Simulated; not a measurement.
# Li on Al(111): change of the work function, part 2 of 2

How does Li on the fcc site change the work function of Al(111) as the layer fills?

Plane-wave DFT, PBE, built-in PAW.

So far, work function, upper face (eV): step 2 (the clean slab) 4.02; step 3 (17 atoms, coverage 0.25 ML, cell 2x2) 2.21.

### 4. Adsorbate added, k-mesh 12×12×1, coverage 1 ML (continued)

Running mean over 2.338 Å of the planar mean; the ramp of the sawtooth is left out. Table of electron's electrostatic potential energy less the Fermi level by z:

z (Å), electron's electrostatic potential energy less the Fermi level (eV) and a bar from the least value:
```
        4       4.03 ##############################
        5       4.02 ##############################
        6       3.94 ##############################
        7       2.93 ##########################
        8      -1.34 ############
        9      -4.38 #
       10      -4.57 #
       11      -4.60 #
       12      -4.80 
       13      -4.78 
       14      -4.62 #
       15      -4.64 #
       16      -4.41 #
       17      -3.29 #####
       18      -1.84 ##########
       19      -0.61 ##############
       20       2.58 #########################
       21       3.48 ############################
       22       3.63 #############################
       23       3.65 #############################
```

The relaxation took 3 steps and lowered the energy by 0.082 eV; the largest force on the free atoms ends at 0.019 eV/Å.

The covered face has 3.65 eV, -0.37 eV against the clean one; the bare back face has moved by +0.01 eV, a measure of how thin the slab is.

### 5. Adsorbate added, k-mesh 4×4×1, coverage 0.111 ML

System of this step: Li/Al(111). The cell holds 37 atoms: 36 Al and 1 Li. Cell: a = 8.591 Å, b = 8.591 Å, c = 26.918 Å, α = 90.0°, β = 90.0°, γ = 60.0°. Vacuum lies along c.

input.yaml reads:

```yaml
crystal:
  lattice:
    - [8.5913473915, 0.0, 0.0]
    - [4.2956736957, 7.4403250937, 0.0]
    - [0.0, 0.0, 26.9181080767]
  atoms:
    - { symbol: Al, position: [0.0, 0.0, 0.3343474205] }
    - { symbol: Al, position: [0.1111111111, 0.1111111111, 0.4212134284] }
    - { symbol: Al, position: [0.2222222222, 0.2222222222, 0.506126198] }
    - { symbol: Al, position: [0.0, 0.0, 0.5928170056] }
    - { symbol: Al, position: [0.0, 0.3333333333, 0.3343474205] }
    - { symbol: Al, position: [0.1111111111, 0.4444444444, 0.4212134284] }
    - { symbol: Al, position: [0.2222222222, 0.5555555556, 0.506126198] }
    - { symbol: Al, position: [0.0, 0.3333333333, 0.5928170056] }
[... 25 atom lines left out ...]
    - { symbol: Al, position: [0.7777777778, 0.7777777778, 0.4212134284] }
    - { symbol: Al, position: [0.8888888889, 0.8888888889, 0.506126198] }
    - { symbol: Al, position: [0.6666666667, 0.6666666667, 0.5928170056] }
    - { symbol: Li, position: [0.1111111111, 0.1111111111, 0.6656525795] }
kpoints:
  mp_grid: { grid: [4, 4, 1] }
hamiltonian:
  xc: pbe
scf:
  occupations: { method: fermi_dirac, width: 0.1 }
  convergence: { dr2_threshold: 1.0e-08 }
efield:
  axis: 3
  dipole_correction: true
  ramp_position: 0.97
  ramp_width: 0.06
relax:
  f_tol: 0.02
  max_steps: 60
  constraints:
    - { sites: [0, 1, 4, 5, 8, 9, 12, 13, 16, 17, 20, 21, 24, 25, 28, 29, 32, 33] }
output:
  write_potential: true
  write_density: true
  volumetric_format: npy
```

Started as:

```
> dft run input.yaml --threads 2 --pin off --max-ram 3072MiB --backend cpu --events-out ev --progress --plain --runs-dir out
```

Wall time 3 min (2 threads of Arm Neoverse N1, shared host); peak memory 2 GiB.

The steps of the relaxation:

```csv
step,energy less that of the first step (eV),largest force component (eV/Å)
1,0.0000,0.8002
2,-0.1005,0.0279
3,-0.1029,0.0054
```

The run keeps the 6 symmetry operations that it works with, so distortions that break them were not tested.

The atoms that moved most (Å):

| atom | dx | dy | dz | length |
| --- | --- | --- | --- | --- |
| Li37 | 0.000 | 0.000 | 0.232 | 0.232 |
| Al32 | 0.002 | -0.001 | 0.040 | 0.040 |
| Al24 | 0.000 | 0.002 | 0.040 | 0.040 |
| Al20 | -0.002 | -0.001 | 0.040 | 0.040 |
| Al8 | 0.000 | 0.033 | 0.011 | 0.035 |
| Al16 | 0.029 | -0.017 | 0.011 | 0.035 |
| Al4 | -0.029 | -0.017 | 0.011 | 0.035 |
| Al11 | 0.000 | 0.000 | 0.023 | 0.023 |

Final coordinates:

```cif
data_structure
_symmetry_space_group_name_H-M 'P 1'
_symmetry_Int_Tables_number 1
_cell_length_a 8.5913
_cell_length_b 8.5913
_cell_length_c 26.9181
_cell_angle_alpha 90.000
_cell_angle_beta 90.000
_cell_angle_gamma 60.000
_cell_volume 1720.67
loop_
_atom_site_label
_atom_site_type_symbol
_atom_site_fract_x
_atom_site_fract_y
_atom_site_fract_z
_atom_site_occupancy
Al1 Al 0.00000 0.00000 0.33435 1
Al2 Al 0.11111 0.11111 0.42121 1
Al3 Al 0.22220 0.22220 0.50697 1
Al4 Al 0.99777 0.99777 0.59322 1
Al5 Al 0.00000 0.33333 0.33435 1
Al6 Al 0.11111 0.44444 0.42121 1
Al7 Al 0.22254 0.55539 0.50653 1
Al8 Al 0.99777 0.33779 0.59322 1
Al9 Al 0.00000 0.66667 0.33435 1
Al10 Al 0.11111 0.77778 0.42121 1
Al11 Al 0.22220 0.88894 0.50697 1
Al12 Al 0.00033 0.66650 0.59318 1
Al13 Al 0.33333 0.00000 0.33435 1
Al14 Al 0.44444 0.11111 0.42121 1
Al15 Al 0.55539 0.22254 0.50653 1
Al16 Al 0.33779 0.99777 0.59322 1
Al17 Al 0.33333 0.33333 0.33435 1
Al18 Al 0.44444 0.44444 0.42121 1
Al19 Al 0.55539 0.55539 0.50653 1
Al20 Al 0.33317 0.33317 0.59430 1
Al21 Al 0.33333 0.66667 0.33435 1
Al22 Al 0.44444 0.77778 0.42121 1
Al23 Al 0.55579 0.88877 0.50634 1
Al24 Al 0.33317 0.66700 0.59430 1
Al25 Al 0.66667 0.00000 0.33435 1
Al26 Al 0.77778 0.11111 0.42121 1
Al27 Al 0.88894 0.22220 0.50697 1
Al28 Al 0.66650 0.00033 0.59318 1
Al29 Al 0.66667 0.33333 0.33435 1
Al30 Al 0.77778 0.44444 0.42121 1
Al31 Al 0.88877 0.55579 0.50634 1
Al32 Al 0.66700 0.33317 0.59430 1
Al33 Al 0.66667 0.66667 0.33435 1
Al34 Al 0.77778 0.77778 0.42121 1
Al35 Al 0.88877 0.88877 0.50634 1
Al36 Al 0.66650 0.66650 0.59318 1
Li37 Li 0.11111 0.11111 0.67426 1
```

The relaxation took 3 steps and lowered the energy by 0.10 eV; the largest force on the free atoms ends at 0.0054 eV/Å.

The covered face has 2.89 eV, -1.13 eV against the clean one; the bare back face has moved by +0.06 eV, a measure of how thin the slab is.

### 6. Work function against coverage

This step: plane-wave DFT, PBE, built-in PAW; work function against coverage.

The runs are now put side by side.

Numbers from this step:

| Property | Result |
| --- | --- |
| work function of the clean face | 4.021 eV |
| largest change of the work function | -1.814 eV |

Work function of the covered face against coverage:

```
coverage (adsorbates/nm²)  work function of the covered face (eV)
                     0.00                                    4.02
                     1.56                                    2.89
                     3.52                                    2.21
                    14.08                                    3.65
```

The dipole per adsorbate comes from the change of the cell's dipole. Coverage, by row:

```csv
coverage (1/nm²),coverage (ML),work function (eV),change (eV),"dipole per adsorbate, positive end outwards (debye)",mean height of the added atoms over the highest substrate atom (Å)
1.564,0.1111,2.891,-1.129,2.024,2.152
3.52,0.25,2.206,-1.814,1.408,2.051
14.08,1,3.652,-0.3685,0.072,2.239
```

### 7. Outcome

```
work function of the clean face                        : 4.02 eV
work function at 0.11 ML                               : 2.89 eV
work function at 0.25 ML                               : 2.21 eV
work function at 1 ML                                  : 3.65 eV
dipole per adsorbate at 0.11 ML, positive end outwards : 2.02 D
```

In words: Li lowers the work function of Al(111) at the lowest coverage, by 1.13 eV: the adsorbate layer has its positive end outwards. The dipole per adsorbate falls from 2.02 to 0.07 D as the layer fills. Neighbouring dipoles depolarise each other, and heights and bonding change with coverage too. The work function passes a minimum near 0.25 ML among the coverages run and rises again. The slab has 4 layers, at the tabulated experimental lattice constant, one starting site was run, and quantum-size effects of a slab this thin can reach one or two tenths of an eV.

[Logs are printed without paths, hosts, clocks, repeated set-up lines and the standing remarks that a program may print on its own settings, such as how far it seeks lower states.]

[Hosts, paths, dates, database ids (printed as entryN), source tags and the programs' standing remarks are cut or masked in the printed files.]

[Maps of the electrostatic potential energy from the program leave out the sawtooth potential of an applied field or a dipole correction, so their vacuum need not be flat; planar profiles and work functions include it.]
